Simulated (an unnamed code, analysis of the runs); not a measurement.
# A homologous series of junctions, from chain of 1 furan ring with thiolate ends, between Au (111) faces with adatoms, part 2 of 4

How fast does the conductance fall as the molecule grows?

unnamed code; DFT PBE, plane waves, PAW; relaxation of a junction, electrodes held but for their tips (the session's first sound run).

So far. Step 2 (Relaxing the junction, 83 atoms, molecule oligofuran 1 …): The largest force component on a free atom ends at 0.031 eV/Å, under the limit of 0.05. The apex atoms end 7.51 Å apart, and their nearest bridge atoms lie at 2.35 Å (Au–S) and 2.32 Å (Au–S).

## 3. Transmission between the leads, 83 atoms, molecule oligofuran 1, thiolate ends, units 1

This step: DFT PBE, plane waves, PAW; transmission of a junction between electrodes (unnamed code).

The cell is now read as a scatterer between two semi-infinite leads, named by two sites one period apart. The scattering states in its self-consistent potential are matched to the leads' states at each energy. A mesh across the current samples the surface zone of the faces.

input.yaml

```yaml
crystal:
  lattice:
    - [8.8246926292, 0.0, 0.0]
    - [4.4123463146, 7.6424079975, 0.0]
    - [0.0, 0.0, 28.6243298305]
  atoms:
    - { symbol: Au, position: [0.722222222, 0.722222222, 0.0] }
    - { symbol: Au, position: [0.722222222, 0.055555556, 0.0] }
    - { symbol: Au, position: [0.722222222, 0.388888889, 0.0] }
    - { symbol: Au, position: [0.055555556, 0.722222222, 0.0] }
    - { symbol: Au, position: [0.055555556, 0.055555556, 0.0] }
    - { symbol: Au, position: [0.055555556, 0.388888889, 0.0] }
    - { symbol: Au, position: [0.388888889, 0.722222222, 0.0] }
    - { symbol: Au, position: [0.388888889, 0.055555556, 0.0] }
    - { symbol: Au, position: [0.388888889, 0.388888889, 0.0] }
    - { symbol: Au, position: [0.833333333, 0.833333333, 0.083906842] }
    - { symbol: Au, position: [0.833333333, 0.166666667, 0.083906842] }
    - { symbol: Au, position: [0.833333333, 0.5, 0.083906842] }
    - { symbol: Au, position: [0.166666667, 0.833333333, 0.083906842] }
    - { symbol: Au, position: [0.166666667, 0.166666667, 0.083906842] }
    - { symbol: Au, position: [0.166666667, 0.5, 0.083906842] }
    - { symbol: Au, position: [0.5, 0.833333333, 0.083906842] }
    - { symbol: Au, position: [0.5, 0.166666667, 0.083906842] }
    - { symbol: Au, position: [0.5, 0.5, 0.083906842] }
    - { symbol: Au, position: [0.944444444, 0.944444444, 0.167813684] }
    - { symbol: Au, position: [0.944444444, 0.277777778, 0.167813684] }
    - { symbol: Au, position: [0.944444444, 0.611111111, 0.167813684] }
    - { symbol: Au, position: [0.277777778, 0.944444444, 0.167813684] }
    - { symbol: Au, position: [0.277777778, 0.277777778, 0.167813684] }
    - { symbol: Au, position: [0.277777778, 0.611111111, 0.167813684] }
    - { symbol: Au, position: [0.611111111, 0.944444444, 0.167813684] }
    - { symbol: Au, position: [0.611111111, 0.277777778, 0.167813684] }
    - { symbol: Au, position: [0.611111111, 0.611111111, 0.167813684] }
    - { symbol: Au, position: [0.055555556, 0.055555556, 0.251720526] }
    - { symbol: Au, position: [0.055555556, 0.388888889, 0.251720526] }
    - { symbol: Au, position: [0.055555556, 0.722222222, 0.251720526] }
    - { symbol: Au, position: [0.388888889, 0.055555556, 0.251720526] }
    - { symbol: Au, position: [0.388888889, 0.388888889, 0.251720526] }
    - { symbol: Au, position: [0.388888889, 0.722222222, 0.251720526] }
    - { symbol: Au, position: [0.722222222, 0.055555556, 0.251720526] }
    - { symbol: Au, position: [0.722222222, 0.388888889, 0.251720526] }
    - { symbol: Au, position: [0.722222222, 0.722222222, 0.251720526] }
    - { symbol: Au, position: [0.4971828757, 0.4953626622, 0.3269570085] }
    - { symbol: S, position: [0.2483193142, 0.5524634359, 0.3705812578] }
    - { symbol: C, position: [0.2705283178, 0.6223174602, 0.4236728002] }
    - { symbol: C, position: [0.146906051, 0.7384079552, 0.4558084696] }
    - { symbol: C, position: [0.2389332801, 0.7368849949, 0.4955441655] }
    - { symbol: C, position: [0.4170265898, 0.6201971953, 0.4868149072] }
    - { symbol: O, position: [0.4354096849, 0.5519883743, 0.4426776788] }
    - { symbol: S, position: [0.603305079, 0.550347248, 0.5184445829] }
    - { symbol: H, position: [0.0069233119, 0.813671008, 0.4496826809] }
    - { symbol: H, position: [0.1873258138, 0.8103307869, 0.5276623539] }
    - { symbol: Au, position: [0.5100985087, 0.4975901929, 0.5891574199] }
    - { symbol: Au, position: [0.277777778, 0.277777778, 0.664372632] }
    - { symbol: Au, position: [0.277777778, 0.611111111, 0.664372632] }
    - { symbol: Au, position: [0.277777778, 0.944444444, 0.664372632] }
    - { symbol: Au, position: [0.611111111, 0.277777778, 0.664372632] }
    - { symbol: Au, position: [0.611111111, 0.611111111, 0.664372632] }
    - { symbol: Au, position: [0.611111111, 0.944444444, 0.664372632] }
    - { symbol: Au, position: [0.944444444, 0.277777778, 0.664372632] }
    - { symbol: Au, position: [0.944444444, 0.611111111, 0.664372632] }
    - { symbol: Au, position: [0.944444444, 0.944444444, 0.664372632] }
    - { symbol: Au, position: [0.388888889, 0.388888889, 0.748279474] }
    - { symbol: Au, position: [0.388888889, 0.722222222, 0.748279474] }
    - { symbol: Au, position: [0.388888889, 0.055555556, 0.748279474] }
    - { symbol: Au, position: [0.722222222, 0.388888889, 0.748279474] }
    - { symbol: Au, position: [0.722222222, 0.722222222, 0.748279474] }
    - { symbol: Au, position: [0.722222222, 0.055555556, 0.748279474] }
    - { symbol: Au, position: [0.055555556, 0.388888889, 0.748279474] }
    - { symbol: Au, position: [0.055555556, 0.722222222, 0.748279474] }
    - { symbol: Au, position: [0.055555556, 0.055555556, 0.748279474] }
    - { symbol: Au, position: [0.5, 0.5, 0.832186316] }
    - { symbol: Au, position: [0.5, 0.833333333, 0.832186316] }
    - { symbol: Au, position: [0.5, 0.166666667, 0.832186316] }
    - { symbol: Au, position: [0.833333333, 0.5, 0.832186316] }
    - { symbol: Au, position: [0.833333333, 0.833333333, 0.832186316] }
    - { symbol: Au, position: [0.833333333, 0.166666667, 0.832186316] }
    - { symbol: Au, position: [0.166666667, 0.5, 0.832186316] }
    - { symbol: Au, position: [0.166666667, 0.833333333, 0.832186316] }
    - { symbol: Au, position: [0.166666667, 0.166666667, 0.832186316] }
    - { symbol: Au, position: [0.611111111, 0.611111111, 0.916093158] }
    - { symbol: Au, position: [0.611111111, 0.944444444, 0.916093158] }
    - { symbol: Au, position: [0.611111111, 0.277777778, 0.916093158] }
    - { symbol: Au, position: [0.944444444, 0.611111111, 0.916093158] }
    - { symbol: Au, position: [0.944444444, 0.944444444, 0.916093158] }
    - { symbol: Au, position: [0.944444444, 0.277777778, 0.916093158] }
    - { symbol: Au, position: [0.277777778, 0.611111111, 0.916093158] }
    - { symbol: Au, position: [0.277777778, 0.944444444, 0.916093158] }
    - { symbol: Au, position: [0.277777778, 0.277777778, 0.916093158] }
kpoints:
  mp_grid: { grid: [4, 4, 1] }
scf:
  occupations: { method: fermi_dirac, width: 0.1 }
hamiltonian:
  xc: pbe
output:
  transmission: { leads: [[74, 0]], e_range: [-0.7, 0.7], de: 0.035, kmesh: [4, 4] }
  dos: { projected: true, e_range: [-5, 4] }
  write_potential: true
  write_density: true
  volumetric_format: npy
```

Run with:

```console
dft run input.yaml --threads 16 --pin off --max-ram 61440MiB --backend cuda --events-out ev --progress --plain --runs-dir out --max-vram 78GiB
```

Numbers of over 12 decimals in the logs are rounded to 6 here.

Output:

```text
[...]
Crystal: 83 atoms, lattice volume = 1930.479 Å³
Basis set: ecut = 420 eV, 37781 PW (Γ)
Bands: 866, of which v1, the nominal top of the filled ones, is band 721 counted from 1 (720 counted from 0)
Symmetry: 1 space group operations
[...]
k-points: 10 of 16 (time reversal used)
[...]
SCF iter   1: F=—  HF=-976449.512198 eV  |F-HF|=—  |Δ(HF+E_count)|=         —  Δρ=5.29e-3  dr2=2.32e1  ethr=1.77e-3  ⟨swp⟩=6.0  Hψ=32905  notcnv=0  defer=401
[...]
SCF iter   6: F=—  HF=-976449.057877 eV  |F-HF|=—  |Δ(HF+E_count)|=   2.66e-3  Δρ=5.36e-5  dr2=2.08e-4  ethr=1.24e-7  ⟨swp⟩=2.0  Hψ=11870  notcnv=0  defer=959
[...]
SCF iter   9: F=—  HF=-976449.075896 eV  |F-HF|=—  |Δ(HF+E_count)|=   1.38e-6  Δρ=4.91e-6  dr2=1.21e-6  ethr=6.22e-10  ⟨swp⟩=2.0  Hψ=11908  notcnv=0  defer=959
[...]
SCF iter  11: F=-976449.075896 eV  HF=-976449.075896 eV  |F-HF|=1.70e-8  |Δ(HF+E_count)|=   1.42e-8  Δρ=7.16e-7  dr2=2.67e-8  ethr=6.93e-12  ⟨swp⟩=13.1  Hψ=36938  notcnv=0
SCF 1 converged in 11 iterations: F = -976449.075896 eV  dr2 = 2.67e-8
[...]
transmission: 45 of 450 steps passed
transmission: 96 of 450 steps passed
transmission: 144 of 450 steps passed
[...]
SCF converged after 11 iterations
[...]
--- Transmission ---
  basis      : 595 plane waves across, 45 finite elements along
  points     : 10, standing for a mesh of 4 x 4
  on the GPU : 10 of these points
  filling    : by the input's occupations and mesh, since the crystals that have channels conduct as metals do. If one of these is a semiconductor, that mesh has misplaced its level
  energies   : 41 from -0.700000 to 0.700000 eV about the Fermi level, 0.035000 eV apart; the leads are filled to 0.000000 eV, and channels, transmission and decay are at 0.000000 eV
  crystal 0  : Au9, at the sites [74, 0], period 2.4018 Å, over 19.21 Å; its Hamiltonian steps by up to 24.3 meV
    offset         : up to 0.0000 Å between an atom of the period and one for which it stands
    filled         : 4.4 meV over the level at which it is neutral
    channels       : 7.687500e0 a spin
    conductance    : 8.8247e14 S/m² at 300 K; may be off by some 0.0 % by where its bands' edges are placed, 11.4 % from the k-mesh, 0.0 % from the distance to neutral
  junction   : crystal 0 to crystal 0, -0.50 to 25.72 Å
    transmission   : 8.945115e-1 a spin
    conductance    : 9.8627e13 S/m² at 300 K (8.8593e13 on every other point, 9.8387e13 on every other energy)
    error estimate : 0.2 % from the energy spacing and 0.9 % from band edges of the leads and from resonances (wavevectors taken as independent; lower de), 19.5 % from the k-mesh, 14.2 % from the steps of its leads' Hamiltonians or their offsets (lay more layers), 0.8 % from the distance to neutral
    resistance     : 9.0067e-3 Ω µm² beyond half of each lead's own
```

Wall time 2.7 min (1 × NVIDIA GB200 with 16 threads of Arm Neoverse V2, shared host); peak memory 17 GiB.

Numbers from this step:

```yaml
energy_at_zero_smearing: -976448.5626 eV
transmission_at_the_energy_nearest_the_fermi_level_one_spin: 0.8945
step_of_the_lead_s_hamiltonian: 24.3 meV
conductance_of_the_junction: 0.8585 G₀
conductance_of_the_bulk_lead_a_3x3_cell_mean_over_the_mesh: 7.681 G₀
channels_of_the_bulk_lead_one_spin_mean_over_the_mesh: 7.688
```

Transmission, one spin against energy, zero at the Fermi level:

energy (eV), transmission, one spin and a bar:
```
   -0.700      0.082 #
   -0.665      0.086 #
   -0.630      0.092 ##
   -0.595      0.100 ##
   -0.560      0.110 ##
   -0.525      0.124 ###
   -0.490      0.143 ###
   -0.420      0.207 #####
   -0.385      0.244 #######
   -0.350      0.282 ########
   -0.315      0.324 #########
   -0.280      0.368 ###########
   -0.245      0.428 #############
   -0.210      0.510 ################
   -0.175      0.615 ###################
   -0.140      0.732 #######################
   -0.105      0.845 ###########################
   -0.070      0.924 #############################
   -0.035      0.942 ##############################
    0.000      0.894 ############################
    0.035      0.804 #########################
    0.070      0.700 ######################
    0.105      0.595 ##################
    0.140      0.496 ###############
    0.175      0.406 ############
    0.210      0.322 #########
    0.245      0.338 ##########
    0.280      0.395 ############
    0.315      0.456 ##############
    0.350      0.442 #############
    0.385      0.285 ########
    0.420      0.161 ####
    0.490      0.089 #
    0.525      0.076 #
    0.560      0.066 #
    0.595      0.059 
    0.630      0.054 
    0.665      0.049 
    0.700      0.045
```

The open channels of the lead, one spin by energy, zero at the Fermi level:

| energy (eV) | open channels of the lead, one spin |
| --- | --- |
| -0.700 | 5.81 |
| -0.630 | 5.81 |
| -0.560 | 5.81 |
| -0.490 | 5.81 |
| -0.420 | 6.56 |
| -0.350 | 6.56 |
| -0.315 | 7.31 |
| -0.245 | 7.69 |
| -0.175 | 7.69 |
| -0.105 | 7.69 |
| -0.035 | 7.69 |
| 0.000 | 7.69 |
| 0.035 | 7.69 |
| 0.105 | 7.69 |
| 0.175 | 7.69 |
| 0.245 | 7.31 |
| 0.315 | 7.31 |
| 0.350 | 7.31 |
| 0.420 | 7.31 |
| 0.490 | 7.31 |
| 0.560 | 7.31 |
| 0.630 | 7.31 |
| 0.700 | 7.31 |

The planar mean of the electrostatic potential energy, less the Fermi level oscillates, so the rows of the table below give means over windows of 2.46 Å about each position, cut where the curve ends. Its maxima inside the range that stand out by 2 % of the span (Å: eV): 1.3: 0.511, 3.6: 0.921, 6.0: 0.929, 8.6: 3.01, 11.5: 4.21, 13.4: 3.03, 16.0: 4.14, 20.3: 0.887, 22.5: 0.697, 24.9: 0.605, 27.4: 0.914. Its minima: 2.4: -16.2, 4.9: -16.0, 7.3: -15.8, 9.2: 2.58, 12.8: 2.07, 14.2: 1.72, 18.9: -15.9, 21.5: -16.2, 23.9: -16.2, 26.2: -16.2.

Planar mean of the electrostatic potential energy, less the Fermi level against z; means over each step:

| z (Å) | planar mean of the electrostatic potential energy, less the Fermi level (eV) |
| --- | --- |
| 1.23 | -8.02 |
| 3.69 | -8.03 |
| 6.15 | -7.93 |
| 8.61 | -0.883 |
| 11.07 | 3.41 |
| 13.53 | 2.36 |
| 15.99 | 3.24 |
| 18.45 | -6.26 |
| 20.91 | -7.71 |
| 23.37 | -7.71 |
| 25.83 | -7.79 |
| 28.29 | -5.16 |

By hand: the program gives 9.8627 × 10^13 S/m² over the cell's cross-section of 67.44 Å² = 6.744 × 10^-19 m², so one cell conducts 6.652 × 10^-5 S. Divided by G0 = 2e²/h = 7.748 × 10^-5 S this is 0.858 G0, a resistance of 15.0 kΩ.

The conductance is 0.858 G₀. The value hangs on where a semilocal functional puts the molecule's levels, which is known only roughly. The lead's Hamiltonian steps by 24.3 meV, which the program lets pass, though it counts in the error estimate. The largest term of the program's error estimate is 20 %, from the k-mesh.

## 4. Conductance and thermopower from T(E), 83 atoms

This step: Landauer integrals over the computed T(E), interpolated linearly between its energies (analysis of the runs above).

Conductance and thermopower are moments of T(E) over the thermal window; sliding the window along E stands for a gate that leaves T(E) rigid.

Numbers from this step:

```
conductance at 300 K, interpolated from T(E) : 0.8559 G₀
thermopower at 300 K                         : 12.06 μV/K
Lorenz number over L0                        : 0.8820
```

T(E) held rigid; rough near sharp steps of T(E). Table of conductance at 300 K by shift of the leads' level:

| shift of the leads' level (eV) | conductance at 300 K (G₀) |
| --- | --- |
| -0.350 | 0.285 |
| -0.300 | 0.351 |
| -0.250 | 0.436 |
| -0.200 | 0.554 |
| -0.150 | 0.695 |
| -0.100 | 0.824 |
| -0.050 | 0.888 |
| 0.000 | 0.856 |
| 0.050 | 0.749 |
| 0.100 | 0.613 |
| 0.150 | 0.483 |
| 0.200 | 0.391 |
| 0.250 | 0.374 |
| 0.300 | 0.399 |
| 0.350 | 0.367 |

T(E) held rigid; rough near sharp steps of T(E). Table of thermopower at 300 K by shift of the leads' level:

| shift of the leads' level (eV) | thermopower at 300 K (μV/K) |
| --- | --- |
| -0.350 | -31.0 |
| -0.300 | -31.3 |
| -0.250 | -33.9 |
| -0.200 | -34.2 |
| -0.150 | -28.6 |
| -0.100 | -17.3 |
| -0.050 | -2.59 |
| 0.000 | 12.1 |
| 0.050 | 23.7 |
| 0.100 | 31.6 |
| 0.150 | 34.0 |
| 0.200 | 21.3 |
| 0.250 | -2.54 |
| 0.300 | -0.0884 |
| 0.350 | 30.9 |

The two levels move by half the bias each and T(E) is held rigid. Current from the zero-bias T(E) against bias:

| bias (V) | current from the zero-bias T(E) (μA) |
| --- | --- |
| 0.000 | 0 |
| 0.100 | 6.53 |
| 0.200 | 12.5 |
| 0.300 | 17.6 |
| 0.400 | 21.7 |
| 0.500 | 25.1 |
| 0.600 | 28.1 |
| 0.700 | 30.8 |
| 0.800 | 33.0 |

By hand, Mott's formula: S = −(π²k²T/3e) d ln T/dE, and π²k²T/3e = 7.33 μV/K × eV at 300 K. The computed T is 0.924 at -0.070 eV and 0.7 at +0.070 eV, so d ln T/dE ≈ -1.98 per eV and S ≈ 14.5 μV/K, against 12.1 from the integrals.

The thermopower is 12.1 μV/K. The Lorenz ratio is 0.88, where the Wiedemann-Franz law gives 1. These values rest on a semilocal level alignment and on the mesh across the current. Moving the level by up to 0.1 eV either way gives -17 to 32 μV/K.

[end of part 2 of 4]

[Logs are printed without paths, hosts, clocks, repeated set-up lines and the standing remarks that a program may print on its own settings, such as how far it seeks lower states.]

[Hosts, paths, dates, database ids (printed as entryN), source tags and the programs' standing remarks are cut or masked in the printed files.]
